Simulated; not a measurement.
# What other settings do to the phonons of TiTe2 (model cell, started as fluorite)

Wanted: the effect of changed and faulty phonon settings on TiTe2 (model cell, started as fluorite).

Main program and level: unnamed code; DFT r2SCAN, scalar-relativistic, plane waves, PAW.

This is a report of a sequence of runs, with most program output left out.

The structure was built from a prototype and need not be the compound's stable phase.

## (1) The starting structure

It takes space group Fm-3m (No. 225, cubic). Conventional cell: a = 6.880 Å, b = 6.880 Å, c = 6.880 Å, α = 90.00°, β = 90.00°, γ = 90.00°. Ti has 8 Te at 2.98 Å nearest. Nearest to Te lie 4 Ti at 2.98 Å. Farther neighbours and most contacts between anions are not listed.

## (2) Linear response at the zone centre

The cell comes from relaxations at this level that are not shown. The zone centre is the only wavevector solved here; it holds the modes that light can see, as far as symmetry allows. No field response is asked, since the mesh shows no gap.

Contents of input.yaml:

```yaml
crystal:
  lattice:
    - [0.0, 3.4400338818, 3.4400338818]
    - [3.4400338818, 0.0, 3.4400338818]
    - [3.4400338818, 3.4400338818, 0.0]
  atoms:
    - { symbol: Ti, position: [0.0, 0.0, 0.0] }
    - { symbol: Te, position: [0.25, 0.25, 0.25] }
    - { symbol: Te, position: [0.75, 0.75, 0.75] }
kpoints:
  mp_grid: { grid: [12, 12, 12] }
hamiltonian:
  xc: r2scan
scf:
  occupations: { method: methfessel_paxton, width: 0.15 }
output:
  eigenvalues: true
phonons:
  method: dfpt
```

The run is started by

```sh
dft run input.yaml --threads 4 --pin off --max-ram 7168MiB --backend cpu --events-out ev --progress --plain --runs-dir out
```

Elapsed: 6.3 min, on 4 threads of Arm Neoverse N1, shared host; peak memory 3.6 GiB; 25 min of CPU time.

This step gave:

```
volume per atom                                         : 27.14 Å³
gap on the k-mesh                                       : 0 eV
sum-rule residual before enforcement                    : 0.001074 eV/Å²
point group                                             : m-3m
highest optical mode at the zone centre (no LO-TO term) : 143.0 cm⁻¹
lowest optical zone-centre mode                         : 109.1 cm⁻¹
```

Patterns of degenerate modes are one choice out of their space. The modes at Γ (shares of kinetic energy by element, %):

```csv
mode,frequency (cm⁻¹),symmetry,Ti %,Te %
1,0.0,acoustic,16,84
2,0.0,acoustic,16,84
3,0.0,acoustic,16,84
4,109.1,T2g,0,100
5,109.1,T2g,0,100
6,109.1,T2g,0,100
7,143.0,T1u,84,16
8,143.0,T1u,84,16
9,143.0,T1u,84,16
```

Displacements in mode 5 (109.1 cm⁻¹), the largest set to 1:
```
Ti1  0.00  0.00  0.00
Te2  1.00 -0.55  0.01
Te3 -1.00  0.55 -0.01
```

Displacements in mode 8 (143.0 cm⁻¹), the largest set to 1:
```
Ti1  0.00  0.00  1.00
Te2  0.00  0.00 -0.19
Te3  0.00  0.00 -0.19
```

Before it was imposed, the acoustic sum rule was missed by 0.0011 eV/Å². Small misses are needed for a sound result but don't prove that mesh and cutoff are converged. The lowest optical mode is real, 109 cm⁻¹.

## (3) Test: finite displacements in the unit cell alone

The change under test: finite displacements in the unit cell alone. Against the base run the input also has a cap on SCF iterations.

Changes to input.yaml since step 2:

```diff
@@ -15,2 +15,3 @@
   occupations: { method: methfessel_paxton, width: 0.15 }
+  max_iter: 90
 output:
@@ -18,2 +19,2 @@
 phonons:
-  method: dfpt
+  method: fd
```

It took 0.01 s on 4 threads; peak memory 0.07 GiB.

The program refused the input before any cycle.

The program's message: “Error: invalid value for `phonons.supercell`: required by the finite-displacement method on a deck with neither qmesh nor qpoints — the diagonal repeat sets the real-space truncation of the force cons …”

The fault put into the input: finite displacements without a supercell.

## (4) Test: shifted k mesh

The change under test: shifted k mesh. A shifted mesh samples other points and can lower the symmetry. Against the base run the input also has a 2×2×2 q mesh.

input.yaml, the sections that differ from step 3:

```yaml
kpoints:
  mp_grid: { grid: [12, 12, 12], shift: [0.5, 0.5, 0.5] }
scf:
  occupations: { method: methfessel_paxton, width: 0.15 }
phonons:
  method: dfpt
  qmesh: [2, 2, 2]
  temperatures: { t_max: 1000, t_step: 50 }
  qpath:
    path:
      - [[0.0, 0.0, 0.0], [0.5, 0.0, 0.5], [0.625, 0.25, 0.625]]
      - [[0.375, 0.375, 0.75], [0.0, 0.0, 0.0], [0.5, 0.5, 0.5], [0.5, 0.25, 0.75], [0.5, 0.0, 0.5]]
    npoints: 10
# crystal, hamiltonian, output: as in step 3
```

Run time: 5.7 min. Hardware: 4 threads; peak memory 5 GiB.

The run was cut off at the time limit after its SCF cycle had converged; no result of it is taken.

## (5) Test: Fermi-Dirac smearing 0.025 eV

The change under test: Fermi-Dirac smearing 0.025 eV. Smearing changes how the states near the Fermi level or the gap screen a displacement. Against the base run the input also has a 2×2×2 q mesh.

Changes to input.yaml since step 4:

```diff
@@ -10,3 +10,3 @@
 kpoints:
-  mp_grid: { grid: [12, 12, 12], shift: [0.5, 0.5, 0.5] }
+  mp_grid: { grid: [12, 12, 12] }
 hamiltonian:
@@ -14,3 +14,3 @@
 scf:
-  occupations: { method: methfessel_paxton, width: 0.15 }
+  occupations: { method: fermi_dirac, width: 0.025 }
 output:
```

Run time: 5.7 min. Hardware: 4 threads; peak memory 3.6 GiB.

The run was cut off at the time limit after its SCF cycle had converged; no result of it is taken.

## (6) What came out

* highest optical mode at the zone centre (no LO-TO term), base: 143 cm⁻¹
* lowest optical zone-centre mode, base: 109 cm⁻¹

What this shows: With finite displacements in the unit cell alone the run was refused at the start: finite displacements without a supercell. With shifted k mesh the run was stopped at its time limit after 340 s, which says nothing on the setting. With Fermi-Dirac smearing 0.025 eV the run was stopped at its time limit after 340 s, which says nothing on the setting. With no gap, or one that is small against the smearing, the frequencies hang on the k mesh and the smearing, most of all near Kohn anomalies. A semilocal functional can close a gap that the real compound would have, so the metallic treatment may be an artefact of the level. Spin-orbit coupling is left out, which can matter for the heavy elements here. The starting cell was built on a prototype and not taken from a measurement, so the phase need not exist. These are harmonic frequencies at zero temperature: anharmonic shifts, linewidths and thermal expansion are left out.

[Logs are printed without paths, hosts, clocks, repeated set-up lines and the standing remarks that a program may print on its own settings, such as how far it seeks lower states.]

[Hosts, paths, dates, database ids (printed as entryN), source tags and the programs' standing remarks are cut or masked in the printed files.]
